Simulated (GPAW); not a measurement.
# Angle-resolved view of the (110) face of zinc-blende AlAs (10-atom slab)

Wanted: the bands by layer, the work function or ionisation potential, and valence spectra of the (110) face of zinc-blende AlAs (10-atom slab).

Program: GPAW 26.7.0. Level of theory: DFT, PBEsol, PAW datasets of GPAW, plane waves, scalar-relativistic. Results are calculated unless marked as measured.

### Step 1. Starting point

The cell holds 10 atoms: 5 As and 5 Al. Cell: a = 4.003 Å, b = 5.661 Å, c = 22.306 Å, α = 90.0°, β = 90.0°, γ = 90.0°. It derives from AlAs. How the cell was made: stoichiometric; both faces alike; atomic planes: 5. Regions: L1, 2 atoms (1 Al and 1 As); L2, 2 atoms (1 Al and 1 As); L3, 2 atoms (1 Al and 1 As); rest, 4 atoms (2 Al and 2 As). Vacuum lies along c.

Coordinates:

```cif
data_structure
_symmetry_space_group_name_H-M 'P 1'
_symmetry_Int_Tables_number 1
_cell_length_a 4.0029
_cell_length_b 5.6610
_cell_length_c 22.3059
_cell_angle_alpha 90.000
_cell_angle_beta 90.000
_cell_angle_gamma 90.000
_cell_volume 505.46
loop_
_atom_site_label
_atom_site_type_symbol
_atom_site_fract_x
_atom_site_fract_y
_atom_site_fract_z
_atom_site_occupancy
As1 As 0.50000 0.25000 0.68618 1
Al2 Al 0.00000 0.00000 0.66825 1
Al3 Al 0.50000 0.50000 0.58973 1
As4 As 0.00000 0.75000 0.58973 1
Al5 Al 0.00000 0.00000 0.50000 1
As6 As 0.50000 0.25000 0.50000 1
Al7 Al 0.50000 0.50000 0.41027 1
As8 As 0.00000 0.75000 0.41027 1
Al9 Al 0.00000 0.00000 0.33175 1
As10 As 0.50000 0.25000 0.31382 1
```

### Step 2. Relaxation

Levels and vacuum steps follow bond lengths, so the atoms are relaxed first. 2 atoms are held to stand for the bulk.

Contents of run.py:

```python
import json
import numpy as np
from ase import Atoms
from ase.parallel import paropen
from gpaw import GPAW, PW, FermiDirac, Mixer, MixerDif, setup_paths
from ase.constraints import FixAtoms
from ase.optimize import BFGS

setup_paths.insert(0, '.')
atoms = Atoms(['As', 'Al', 'Al', 'As', 'Al', 'As', 'Al', 'As', 'Al', 'As'],
              cell=[[4.002931, 0.0, 0.0], [0.0, 5.661, 0.0], [0.0, 0.0, 22.305863]],
              scaled_positions=[[0.5, 0.25, 0.686181], [0.0, 0.0, 0.668249], [0.5, 0.5, 0.589728], [0.0, 0.75, 0.589728], [0.0, 0.0, 0.5], [0.5, 0.25, 0.5], [0.5, 0.5, 0.410272], [0.0, 0.75, 0.410272], [0.0, 0.0, 0.331751], [0.5, 0.25, 0.313819]],
              pbc=(True, True, True))
params = dict(mode=PW(420),
              xc='PBEsol',
              kpts={'size': (6, 4, 1), 'gamma': True},
              occupations=FermiDirac(0.02),
              nbands=-10,
              maxiter=200,
              txt='gs.txt',
              mixer=Mixer(0.05, 8, 80))
atoms.set_constraint(FixAtoms([4, 5]))
atoms.calc = calc = GPAW(**params)
opt = BFGS(atoms, trajectory='relax.traj', logfile='relax.log')
done = opt.run(fmax=0.03, steps=45)
atoms.get_potential_energy()
ef = calc.get_fermi_level()
nk, ns = len(calc.get_ibz_k_points()), calc.get_number_of_spins()
out = dict(free=atoms.get_potential_energy(force_consistent=True), ef=ef, nel=calc.get_number_of_electrons(), cell=atoms.cell[:], frac=atoms.get_scaled_positions(wrap=False),
           eig=[[calc.get_eigenvalues(k, s) for k in range(nk)] for s in range(ns)], forces=atoms.get_forces(apply_constraint=False), done=bool(done))
out['v'] = calc.get_electrostatic_potential().mean(axis=(0, 1))
with paropen('out.json', 'w') as f:
    json.dump(out, f, default=lambda a: a.tolist())
```

On the command line:

```sh
> gpaw-setup -f PBEsol As > setup.log
> gpaw-setup -f PBEsol Al > setup.log
> OMP_NUM_THREADS=1 mpirun -n 4 gpaw python run.py > run.log
```

The runs that follow: layer-resolved bands, DOS and potential. Settings of the main run: cutoff 420 eV, 8×6×1 k-mesh, Fermi-Dirac occupations, smearing width 0.02 eV, gpaw pw, DOS method Gaussian, spectral half width 0.1 eV, supercell matrix ([1, 0, 0], [0, 1, 0], [0, 0, 1]), primitive lattice ([4.002931, 0.0, 0.0], [0.0, 5.661, 0.0], [0.0, 0.0, 22.305863]) Å, weights of the smooth orbitals' Fourier coefficients, renormalised.

**Question.** What will these runs give for the ionisation potential, electron affinity (Kohn–Sham) and states held at the top?

The valence top of the (110) face of zinc-blende AlAs (10-atom slab) lies 5.37 eV below the vacuum and the lowest empty level 4.68 eV. The gap on the path is indirect, from Γ to X. 1 level of weight over 0.3 between −3.0 and 3.0 eV at the labelled points keeps to the outer layers (over 36 % in the top region, under 6 % in the middle), as surface states do; it lies at -0.91 eV (X).

| Quantity | Value |
| --- | --- |
| ionisation potential | 5.37 eV |
| electron affinity (Kohn–Sham) | 4.68 eV |
| states held at the top | -0.91 eV at X (48 % on each face) |

The slab's own atoms span 8.5 Å, so bulk bands appear as a few quantum-well levels, and states of the two faces can mix. The affinity uses the Kohn–Sham gap, which is too small, so the true affinity is lower and the true ionisation potential usually higher.

Wall times of the underlying runs (GPAW, PBEsol, AlAs, 10 atoms, cutoff 420 eV), all on 4 MPI ranks of Arm Neoverse V2, shared host:

| run | k-mesh | wall time |
| --- | --- | --- |
| relaxation | 6×4×1 | 7.1 min |
| SCF and bands | 8×6×1 | 4.4 min |

[Logs are printed without paths, hosts, clocks, repeated set-up lines and the standing remarks that a program may print on its own settings, such as how far it seeks lower states.]

[Hosts, paths, dates, database ids (printed as entryN), source tags and the programs' standing remarks are cut or masked in the printed files.]

[Maps of the electrostatic potential energy from the unnamed code leave out the sawtooth potential of an applied field or a dipole correction, so their vacuum need not be flat; work functions include it.]
